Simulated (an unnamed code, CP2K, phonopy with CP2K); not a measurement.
# KBaH3 (Pm-3m): zone-centre modes from displaced atoms

Aim: the zone-centre modes of KBaH3 (Pm-3m) from the forces on displaced atoms, in more than one program.

Main program and level: unnamed code; DFT LDA, scalar-relativistic, plane waves, PAW (first level).

The structure was built from a prototype and need not be the compound's stable phase.

### Step 1. Starting point

It takes space group Pm-3m (No. 221, cubic). The conventional cell has a = 5.292 Å, b = 5.292 Å, c = 5.292 Å, α = 90.00°, β = 90.00°, γ = 90.00°. Nearest to K lie 12 H at 3.74 Å. Nearest to Ba lie 6 H at 2.65 Å. Nearest to H lie 2 Ba at 2.65 Å. Farther neighbours are not listed.

### Step 2. A first look

A cheap run with smearing and empty bands tells whether the crystal has a gap, which sets the smearing width and the k meshes later on.

Input file input.yaml:

```yaml
crystal:
  lattice:
    - [5.292, 0.0, 0.0]
    - [0.0, 5.292, 0.0]
    - [0.0, 0.0, 5.292]
  atoms:
    - { symbol: K, position: [0.0, 0.0, 0.0] }
    - { symbol: Ba, position: [0.5, 0.5, 0.5] }
    - { symbol: H, position: [0.5, 0.5, 0.0] }
    - { symbol: H, position: [0.5, 0.0, 0.5] }
    - { symbol: H, position: [0.0, 0.5, 0.5] }
kpoints:
  mp_grid: { grid: [4, 4, 4] }
hamiltonian:
  xc: lda
scf:
  occupations: { method: gaussian, width: 0.1 }
output:
  forces: true
  stress: true
  eigenvalues: true
```

The run is started by

```sh
$ dft run input.yaml --threads 2 --pin off --max-ram 5120MiB --backend cpu --events-out ev --progress --plain --runs-dir out
```

Numbers of over 12 decimals in the logs are rounded to 6 here.

Output:

```text
Engine: dft, aarch64-unknown-linux-gnu
Pseudopotentials: kind: paw
Pseudopotential: K, paw, valence charge 9, recommended cutoff 420 eV (normal), K.paw
Pseudopotential: Ba, paw, valence charge 10, recommended cutoff 420 eV (normal), Ba.paw
Pseudopotential: H, paw, valence charge 1, recommended cutoff 420 eV (normal), H.paw
Functional definition: SPW92
  exchange = slater_x
  correlation = pw_c
Crystal: 5 atoms, lattice volume = 148.204 Å³
Basis set: ecut = 420 eV, 2945 PW (Γ)
Bands: 16, of which v1, the nominal top of the filled ones, is band 11 counted from 1 (10 counted from 0)
Symmetry: 48 space group operations
Space group: Pm-3m (ITA 221), of the structure as read, at distance tolerance 5.3e-5 Å
k-points: 10 of 64
Non-local potential: K, projectors of the file, l = 0: 3, l = 1: 2, l = 2: 2
Non-local potential: Ba, projectors of the file, l = 0: 3, l = 1: 2, l = 2: 2, l = 3: 2
[...]
Σ components = -7323.387836   (vs F -7323.387836, Δ=0.00e0)
--- Forces (eV/Å), atoms counted from 1 ---
  atom   1  K     -0.00000000     0.00000000     0.00000000
  atom   2  Ba     0.00000000     0.00000000     0.00000000
  atom   3  H      0.00000000     0.00000000     0.00000000
  atom   4  H      0.00000000    -0.00000000    -0.00000000
  atom   5  H      0.00000000     0.00000000     0.00000000
  max |Σ_I F_I| component: 2.79e-30 eV/Å
--- Stress (GPa, compression-positive) ---
       -2.295743      -0.000000       0.000000
       -0.000000      -2.295743       0.000000
        0.000000       0.000000      -2.295743
  P = ⅓ Tr σ = -2.2957 GPa (-22.957 kbar)
--- Band table (eV; the first three rows and the last of 10) ---
  k-point 0: bands = [... 7 lower, -10.4184, -1.1932, 0.0702, 0.0702, 5.9192, 5.9192, 5.9192, 5.9291]
  k-point 1: bands = [... 7 lower, -10.4169, -0.8935, 0.1227, 0.3165, 4.8456, 5.3717, 5.3717, 6.0809]
  k-point 2: bands = [... 7 lower, -10.4153, -0.5760, 0.1779, 0.6027, 4.5254, 5.0437, 5.0437, 5.6491]
  k-point 9: bands = [... 7 lower, -10.5158, 1.0176, 1.0176, 1.0176, 3.5782, 3.5782, 3.5782, 5.7592]
[key lines of the parts left out:]
SCF converged after 6 iterations
Free energy (F): -7323.387836 eV
Fermi energy:    1.913815 eV
```

Elapsed: 0.83 s, on 2 threads of Arm Neoverse V2, shared host; peak memory 0.33 GiB.

Numbers from this step:

```
pressure          : -2.296 GPa
gap on the k-mesh : 1.793 eV
volume per atom   : 29.64 Å³
```

A gap of 1.8 eV opens on this mesh, so the crystal is taken as an insulator; the start stands at -2.3 GPa.

### Step 3. Relaxation

Harmonic phonons need atoms free of forces, and the cell at zero pressure is wanted, so the reference level first brings cell and atoms to rest.

input.yaml, as its differences from that of step 2:

```diff
@@ -16,3 +16,3 @@
 scf:
-  occupations: { method: gaussian, width: 0.1 }
+  occupations: { method: gaussian, width: 0.02 }
 output:
@@ -21 +21,6 @@
   eigenvalues: true
+relax:
+  adjacent_minimum: "off"
+  f_tol: 0.005
+  max_steps: 80
+  cell: { stress_tol: 0.05 }
```

Output:

```text
[...]
Crystal: 5 atoms, lattice volume = 148.204 Å³
Basis set: ecut = 420 eV, 2945 PW (Γ)
Bands: 16, of which v1, the nominal top of the filled ones, is band 11 counted from 1 (10 counted from 0)
Symmetry: 48 space group operations
[...]
k-points: 10 of 64
[...]
SCF iter   1: F=—  HF=-7323.419555 eV  |F-HF|=—  |Δ(HF+E_count)|=         —  Δρ=7.68e-3  dr2=8.87e-2  ethr=1.77e-3  ⟨swp⟩=7.3  Hψ=1069  notcnv=0
[...]
SCF iter   6: F=-7323.387836 eV  HF=-7323.387836 eV  |F-HF|=9.93e-9  |Δ(HF+E_count)|=   3.95e-8  Δρ=3.66e-6  dr2=3.74e-8  ethr=4.55e-10  ⟨swp⟩=9.6  Hψ=958  notcnv=0
SCF 1 converged in 6 iterations: F = -7323.387836 eV  dr2 = 3.74e-8
[...]
relax step   1: F+E_penalty+E_count = -7323.38783618 eV  Δ(F+E_penalty+E_count) = +0.000e0 eV  max|allowed force component| = 6.031e-30 eV/Å  Δτ_max = 0.0000 Å  P = -2.296 GPa  Ω = 148.204 Å³  (6 SCF iters, dr2 threshold 1.00e-7 eV, accepted)
[...]
relax step   2: F+E_penalty+E_count = -7323.54644242 eV  Δ(F+E_penalty+E_count) = -1.586e-1 eV  max|allowed force component| = 1.905e-29 eV/Å  Δτ_max = 0.0000 Å  P = -1.034 GPa  Ω = 133.720 Å³  energy of the carried Pulay correction = +2.949e-3 eV  (5 SCF iters, dr2 threshold 5.00e-7 eV, accepted)
[...]
relax step   4: F+E_penalty+E_count = -7323.57474348 eV  Δ(F+E_penalty+E_count) = -1.510e-3 eV  max|allowed force component| = 1.652e-30 eV/Å  Δτ_max = 0.0000 Å  P = -0.027 GPa  Ω = 126.039 Å³  energy of the carried Pulay correction = +4.640e-3 eV  (5 SCF iters, dr2 threshold 2.61e-7 eV, accepted)
[...]
relax step   5: F+E_penalty+E_count = -7323.57168830 eV  Δ(F+E_penalty+E_count) = +3.055e-3 eV  max|allowed force component| = 2.089e-30 eV/Å  Δτ_max = 0.0000 Å  P = -0.049 GPa  Ω = 126.039 Å³  stress off target by 4.89e-2 GPa  SCF on the basis re-selected at this cell (its energy is not comparable with the rows above)  (4 SCF iters)
basis re-selected at this cell: Δ(F+E_penalty+E_count) = +3.055e-3 eV, ΔP = -0.022 GPa vs the last step (what re-selecting the basis moved, of the pressure what is left beyond the Pulay correction that the steps carried, after the strain that the cell walked since its last selection, with what the two solves' SCF thresholds leave and, on support functions, any second-order correction that the steps lacked; it is no m [...]
SCF converged after 4 iterations
Free energy (F): -7323.571688 eV
[...]
Internal energy: -7323.571688 eV  (E = F + TS)
E sigma→0 (E₀):  -7323.571688 eV
Fermi energy:    2.824641 eV
[...]
--- Stress (GPa, compression-positive) ---
       -0.048943       0.000000      -0.000000
        0.000000      -0.048943       0.000000
       -0.000000       0.000000      -0.048943
  P = ⅓ Tr σ = -0.0489 GPa (-0.489 kbar)
--- Band table (eV; the first three rows and the last of 10) ---
  k-point 0: bands = [... 7 lower, -9.1362, -0.5814, 0.6806, 0.6806, 7.0988, 7.0988, 7.0988, 7.4857, ... 1 higher]
  k-point 1: bands = [... 7 lower, -9.1337, -0.2274, 0.7482, 1.0709, 6.0881, 6.5016, 6.5016, 7.0624, ... 1 higher]
  k-point 2: bands = [... 7 lower, -9.1311, 0.1102, 0.8201, 1.5792, 5.6912, 6.1219, 6.1219, 6.5255, ... 1 higher]
  k-point 9: bands = [... 7 lower, -9.3219, 2.0586, 2.0586, 2.0586, 4.4367, 4.4367, 4.4367, 7.1649, ... 1 higher]
--- Relaxed structure (4 steps of the walk, 4 accepted, 1 SCFs on fresh bases) ---
  F+E_penalty+E_count = -7323.57168830 eV   max|allowed force component| = 2.089e-30 eV/Å   (the final SCF, on the basis selected at the relaxed cell)
  cell:  # Å, volume = 126.0389 Å³
    - [5.013814, 0, 0]
    - [0, 5.013814, 0]
    - [0, 0, 5.013814]
  atoms:
    - { symbol: K, position: [0, 0, 0] }
    - { symbol: Ba, position: [0.5, 0.5, 0.5] }
    - { symbol: H, position: [0.5, 0.5, 0] }
    - { symbol: H, position: [0.5, 0, 0.5] }
    - { symbol: H, position: [0, 0.5, 0.5] }
```

Elapsed: 4.1 s, on 2 threads; peak memory 0.35 GiB.

Step by step:

```tsv
step	energy less that of the first step (eV)	largest force component (eV/Å)	pressure (GPa)	volume (Å³)
1	0.0000	0.0000	-2.30	148.20
2	-0.1586	0.0000	-1.03	133.72
3	-0.1854	0.0000	0.32	123.82
4	-0.1869	0.0000	-0.03	126.04
5*	-0.1839	0.0000	-0.05	126.04
```

Relaxation steps marked * repeat the geometry before them on a plane-wave basis chosen anew for their cell, so energy and pressure can jump there.

Forces are held to the 48 operations that the run works with; a distortion that breaks them can't arise in this run.

```tsv
conventional cell, symmetrised	before	after	change
a (Å)	5.292	5.014	-5.3 %
b (Å)	5.292	5.014	-5.3 %
c (Å)	5.292	5.014	-5.3 %
volume (Å³/atom)	29.64	25.21	-15.0 %
```

The relaxed structure:

```xyz
5
Lattice="5.0138 0.0000 0.0000 0.0000 5.0138 0.0000 0.0000 0.0000 5.0138" Properties=species:S:1:pos:R:3 pbc="T T T"
K     0.0000    0.0000    0.0000
Ba    2.5069    2.5069    2.5069
H     2.5069    2.5069    0.0000
H     2.5069    0.0000    2.5069
H     0.0000    2.5069    2.5069
```

Numbers from this step:

| Quantity | Value |
| --- | --- |
| pressure | -0.04894 GPa |
| gap on the k-mesh | 1.532 eV |
| volume per atom | 25.21 Å³ |

### Step 4. Relaxation

The search is taken up again on a mesh that suits the gap found.

input.yaml, the sections that differ from step 3:

```yaml
crystal:
  lattice:
    - [5.0138140082, 0.0, 0.0]
    - [0.0, 5.0138140082, 0.0]
    - [0.0, 0.0, 5.0138140082]
  atoms:
    - { symbol: K, position: [0.0, 0.0, 0.0] }
    - { symbol: Ba, position: [0.5, 0.5, 0.5] }
    - { symbol: H, position: [0.5, 0.5, 0.0] }
    - { symbol: H, position: [0.5, 0.0, 0.5] }
    - { symbol: H, position: [0.0, 0.5, 0.5] }
kpoints:
  mp_grid: { grid: [6, 6, 6] }
output:
  forces: true
  stress: true
  eigenvalues: true
  write_density: true
  write_potential: true
  elf: true
  volumetric_format: npy
# hamiltonian, scf, relax: as in step 3
```

Output:

```text
[...]
Crystal: 5 atoms, lattice volume = 126.039 Å³
Basis set: ecut = 420 eV, 2517 PW (Γ)
Bands: 16, of which v1, the nominal top of the filled ones, is band 11 counted from 1 (10 counted from 0)
Symmetry: 48 space group operations
[...]
k-points: 20 of 216
[...]
SCF iter   1: F=—  HF=-7323.610023 eV  |F-HF|=—  |Δ(HF+E_count)|=         —  Δρ=8.55e-3  dr2=8.80e-2  ethr=1.77e-3  ⟨swp⟩=7.5  Hψ=2131  notcnv=0
[...]
SCF iter   6: F=-7323.574295 eV  HF=-7323.574295 eV  |F-HF|=6.28e-10  |Δ(HF+E_count)|=   1.48e-7  Δρ=3.41e-6  dr2=1.53e-8  ethr=4.55e-10  ⟨swp⟩=13.9  Hψ=2777  notcnv=0
SCF 1 converged in 6 iterations: F = -7323.574295 eV  dr2 = 1.53e-8
[...]
relax step   1: F+E_penalty+E_count = -7323.57429518 eV  Δ(F+E_penalty+E_count) = +0.000e0 eV  max|allowed force component| = 1.950e-29 eV/Å  Δτ_max = 0.0000 Å  P = -0.064 GPa  Ω = 126.039 Å³  (6 SCF iters, dr2 threshold 1.00e-7 eV, accepted)
[...]
relax step   2: F+E_penalty+E_count = -7323.57445689 eV  Δ(F+E_penalty+E_count) = -1.617e-4 eV  max|allowed force component| = 7.345e-30 eV/Å  Δτ_max = 0.0000 Å  P = -0.013 GPa  Ω = 125.703 Å³  energy of the carried Pulay correction = +8.098e-5 eV  (4 SCF iters, dr2 threshold 1.02e-8 eV, accepted)
[...]
relax step   3: F+E_penalty+E_count = -7323.57436089 eV  Δ(F+E_penalty+E_count) = +9.600e-5 eV  max|allowed force component| = 8.375e-30 eV/Å  Δτ_max = 0.0000 Å  P = -0.013 GPa  Ω = 125.703 Å³  stress off target by 1.33e-2 GPa  SCF on the basis re-selected at this cell (its energy is not comparable with the rows above)  (4 SCF iters)
[...]
SCF converged after 4 iterations
Free energy (F): -7323.574361 eV
[...]
Internal energy: -7323.574361 eV  (E = F + TS)
E sigma→0 (E₀):  -7323.574361 eV
Fermi energy:    2.842263 eV
[...]
--- Stress (GPa, compression-positive) ---
       -0.013328      -0.000000      -0.000000
       -0.000000      -0.013328       0.000000
       -0.000000       0.000000      -0.013328
  P = ⅓ Tr σ = -0.0133 GPa (-0.133 kbar)
--- Band table (eV; the first three rows and the last of 20) ---
  k-point 0: bands = [... 7 lower, -9.1102, -0.5688, 0.6933, 0.6933, 7.1209, 7.1209, 7.1209, 7.5136, ... 1 higher]
  k-point 1: bands = [... 7 lower, -9.1089, -0.3887, 0.7268, 0.8762, 6.5476, 6.7745, 6.7745, 7.2182, ... 1 higher]
  k-point 2: bands = [... 7 lower, -9.1063, -0.0434, 0.7968, 1.3270, 5.8295, 6.3184, 6.3184, 6.7919, ... 1 higher]
  k-point 19: bands = [... 7 lower, -9.2979, 2.0795, 2.0795, 2.0795, 4.4530, 4.4530, 4.4530, 7.1892, ... 1 higher]
--- Relaxed structure (2 steps of the walk, 2 accepted, 1 SCFs on fresh bases) ---
[...]
cell:  # Å, volume = 125.7026 Å³
    - [5.009351, 0, 0]
    - [0, 5.009351, 0.0]
    - [0, 0.0, 5.009351]
  atoms:
    - { symbol: K, position: [0, 0, 0] }
    - { symbol: Ba, position: [0.5, 0.5, 0.5] }
    - { symbol: H, position: [0.5, 0.5, 0] }
    - { symbol: H, position: [0.5, 0, 0.5] }
    - { symbol: H, position: [0, 0.5, 0.5] }
```

Wall time 4.1 s (2 threads); peak memory 0.38 GiB; 7.8 s of CPU time.

Little changed from the start: no atom moved by 0.005 Å and no cell edge by 0.1 %.

Numbers from this step:

- pressure: -0.01333 GPa
- gap on the k-mesh: 1.526 eV
- volume per atom: 25.14 Å³

### Step 5. Tight relaxation

Linear response wants forces and stress near zero, so the relaxation is tightened. Mesh or smearing change with it, which can move the cell a little.

Input file input.yaml:

```yaml
crystal:
  lattice:
    - [5.0093507335, 0.0, 0.0]
    - [0.0, 5.0093507335, 0.0]
    - [0.0, 0.0, 5.0093507335]
  atoms:
    - { symbol: K, position: [0.0, 0.0, 0.0] }
    - { symbol: Ba, position: [0.5, 0.5, 0.5] }
    - { symbol: H, position: [0.5, 0.5, 0.0] }
    - { symbol: H, position: [0.5, 0.0, 0.5] }
    - { symbol: H, position: [0.0, 0.5, 0.5] }
kpoints:
  mp_grid: { grid: [6, 6, 6] }
hamiltonian:
  xc: lda
scf:
  occupations: { method: fixed }
output:
  forces: true
  stress: true
  eigenvalues: true
relax:
  adjacent_minimum: "off"
  f_tol: 0.001
  max_steps: 60
  cell: { stress_tol: 0.01 }
```

Output:

```text
[...]
Crystal: 5 atoms, lattice volume = 125.703 Å³
Basis set: ecut = 420 eV, 2517 PW (Γ)
Bands: 16, of which v1, the nominal top of the filled ones, is band 11 counted from 1 (10 counted from 0)
Symmetry: 48 space group operations
[...]
k-points: 20 of 216
[...]
SCF iter   1: F=—  HF=-7323.610730 eV  |F-HF|=—  |Δ(HF+E_count)|=         —  Δρ=8.58e-3  dr2=8.87e-2  ethr=1.77e-3  ⟨swp⟩=5.0  Hψ=1590  notcnv=0  defer=46
[...]
SCF iter   6: F=-7323.574361 eV  HF=-7323.574361 eV  |F-HF|=1.42e-9  |Δ(HF+E_count)|=   1.44e-7  Δρ=3.01e-6  dr2=1.12e-8  ethr=4.55e-10  ⟨swp⟩=11.1  Hψ=2330  notcnv=0
SCF 1 converged in 6 iterations: F = -7323.574361 eV  dr2 = 1.12e-8
[...]
relax step   1: F+E_penalty+E_count = -7323.57436089 eV  Δ(F+E_penalty+E_count) = +0.000e0 eV  max|allowed force component| = 1.098e-30 eV/Å  Δτ_max = 0.0000 Å  P = -0.013 GPa  Ω = 125.703 Å³  (6 SCF iters, dr2 threshold 1.00e-7 eV, accepted)
[...]
relax step   2: F+E_penalty+E_count = -7323.57438129 eV  Δ(F+E_penalty+E_count) = -2.040e-5 eV  max|allowed force component| = 2.491e-30 eV/Å  Δτ_max = 0.0000 Å  P = -0.003 GPa  Ω = 125.633 Å³  energy of the carried Pulay correction = +1.692e-5 eV  (4 SCF iters, dr2 threshold 4.44e-10 eV, accepted)
[...]
relax step   3: F+E_penalty+E_count = -7323.57435998 eV  Δ(F+E_penalty+E_count) = +2.131e-5 eV  max|allowed force component| = 5.443e-30 eV/Å  Δτ_max = 0.0000 Å  P = -0.003 GPa  Ω = 125.633 Å³  stress off target by 2.71e-3 GPa  SCF on the basis re-selected at this cell (its energy is not comparable with the rows above)  (4 SCF iters)
[...]
SCF converged after 4 iterations
Free energy (F): -7323.574360 eV
[...]
Internal energy: -7323.574360 eV  (E = F + TS)
E sigma→0 (E₀):  -7323.574360 eV
Fermi energy:    2.083523 eV
[...]
--- Stress (GPa, compression-positive) ---
       -0.002705       0.000000      -0.000000
        0.000000      -0.002705       0.000000
       -0.000000       0.000000      -0.002705
  P = ⅓ Tr σ = -0.0027 GPa (-0.027 kbar)
--- Band table (eV; the first three rows and the last of 20) ---
  k-point 0: bands = [... 7 lower, -9.1056, -0.5664, 0.6956, 0.6956, 7.1252, 7.1252, 7.1252, 7.5194, ... 1 higher]
  k-point 1: bands = [... 7 lower, -9.1043, -0.3862, 0.7291, 0.8787, 6.5524, 6.7787, 6.7787, 7.2226, ... 1 higher]
  k-point 2: bands = [... 7 lower, -9.1017, -0.0407, 0.7991, 1.3303, 5.8340, 6.3224, 6.3224, 6.7952, ... 1 higher]
  k-point 19: bands = [... 7 lower, -9.2936, 2.0835, 2.0835, 2.0835, 4.4562, 4.4562, 4.4562, 7.1944, ... 1 higher]
--- Relaxed structure (2 steps of the walk, 2 accepted, 1 SCFs on fresh bases) ---
[...]
cell:  # Å, volume = 125.6328 Å³
    - [5.008423, 0.0, 0]
    - [0.0, 5.008423, 0.0]
    - [0, 0.0, 5.008423]
  atoms:
    - { symbol: K, position: [0, 0, 0] }
    - { symbol: Ba, position: [0.5, 0.5, 0.5] }
    - { symbol: H, position: [0.5, 0.5, 0] }
    - { symbol: H, position: [0.5, 0, 0.5] }
    - { symbol: H, position: [0, 0.5, 0.5] }
```

The job ended after 3.8 s (2 threads; peak memory 0.37 GiB; 7.3 s of CPU time).

Little changed from the start: no atom moved by 0.005 Å and no cell edge by 0.1 %.

Numbers from this step:

| Item | Value |
| --- | --- |
| pressure | -0.002705 GPa |
| gap on the k-mesh | 1.524 eV |
| volume per atom | 25.13 Å³ |

The pressure is down to 0.003 GPa, small enough for phonons.

[end of part 1 of 3]

[Host names and launcher messages were left out of these logs when they were recorded.]

[Logs are printed without paths, hosts, clocks, repeated set-up lines and the standing remarks that a program may print on its own settings, such as how far it seeks lower states.]

[Hosts, paths, dates, database ids (printed as entryN), source tags and the programs' standing remarks are cut or masked in the printed files.]
